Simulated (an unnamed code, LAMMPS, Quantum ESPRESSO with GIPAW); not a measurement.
# Reading the 29Si spectrum of a model aluminosilicate glass

The model is an aluminosilicate glass of 37 atoms, Si4Al6Ca2Na4O21, relaxed by DFT. Its 29Si parameters were calculated by GIPAW (PBE, shifts against TMS).

Simulated spectrum: 29Si MAS at 25 kHz, 9.4 T (79.6 MHz), lines broadened by 6 ppm; rigid lattice, with dipolar and J couplings left out.

δ (ppm), intensity and a bar:
```
    -53.5       0.00 
    -55.1       0.00 
    -56.7       0.01 
    -58.3       0.01 
    -60.0       0.01 
    -61.6       0.01 
    -63.2       0.01 
    -64.9       0.01 
    -66.5       0.02 
    -68.1       0.02 #
    -69.7       0.03 #
    -71.4       0.07 ##
    -73.0       0.16 #####
    -74.6       0.38 ###########
    -76.2       0.71 #####################
    -77.9       0.97 #############################
    -78.4       0.99 ##############################
    -79.5       0.92 ############################
    -81.1       0.73 ######################
    -82.7       0.73 ######################
    -84.4       0.93 ############################
    -85.4       1.00 ##############################
    -86.0       0.98 #############################
    -87.6       0.72 ######################
    -89.2       0.38 ###########
    -90.9       0.16 #####
    -92.5       0.06 ##
    -94.1       0.03 #
    -95.7       0.02 #
    -97.4       0.02 
    -99.0       0.01 
   -100.6       0.01 
   -102.2       0.01 
   -103.9       0.01 
   -105.5       0.01 
   -107.1       0.01 
   -108.7       0.00 
   -110.2       0.00
```

Well-separated maxima, weaker and overlapping ones left out (ppm: height): -78.4: 0.99, -85.4: 1.00.

```tsv
line	δ_iso (ppm)	span on the shift scale (ppm)
1	-77.8	55.7
2	-78.7	80.6
3	-85.3	28.3
4	-85.9	21.6
```

Which structural unit stands behind each line?

In the model: Q3: lines 1, 2; Q4: lines 3, 4. The classes stand apart in shift.

```tsv
atom	surroundings	further	mean bond (Å)	bridge angle (°)	δ_iso (ppm)
Si1	Q3	next 3 Al	1.647	127	-77.8
Si3	Q3	next 3 Al	1.655	134	-78.7
Si2	Q4	next 3 Al, 1 Si	1.650	133	-85.3
Si4	Q4	next 3 Al, 1 Si	1.636	134	-85.9
```

The mean 29Si shift falls with the number of bridging anions, by 7 ppm per bridge from Q3 to Q4, the order on which Qn assignments rest, though with so few atoms angles weigh in as well. A cell this small, quenched at 20 K/ps, samples local units but gives no reliable shares of them. The response used a single k-point, (¼, ¼, ¼). In tests on three oxide cells of about 25 atoms that left errors of 1 to 3.5 ppm on Si and Al, under 1 ppm on B, Li and H and 5 to 12 ppm on O (r.m.s., against a shifted 2×2×2 mesh); other nuclei were not tested. Spans missed by up to 10 ppm on Si and Al and by tens of ppm on O, so none are given for anions. The reference line of 29Si has a scatter of 1.4 ppm.

Wall times in the study that this comes from, which may hold more runs than are used here (PBE, Na4Ca2Al6Si4O21, 37 atoms, k-mesh 1×1×1, cutoff 70 Ry), all on 4 MPI ranks of Arm Neoverse V1, shared host:

| program | run | wall time |
| --- | --- | --- |
| Quantum ESPRESSO's pw.x | SCF | 5.5 min |
| Quantum ESPRESSO's gipaw.x | NMR shieldings | 41 min |

Each time is that of one step. Some steps read the files of earlier runs, which need not all be listed here.

[Logs are printed without paths, hosts, clocks, repeated set-up lines and the standing remarks that a program may print on its own settings, such as how far it seeks lower states.]

[Hosts, paths, dates, database ids (printed as entryN), source tags and the programs' standing remarks are cut or masked in the printed files.]

[Where a shifted k mesh is named, it is that of the shielding runs; field gradients and relaxations by the unnamed code can have run on the unshifted mesh.]

[This study's Quantum ESPRESSO runs used a patched development version (8.0dev).]
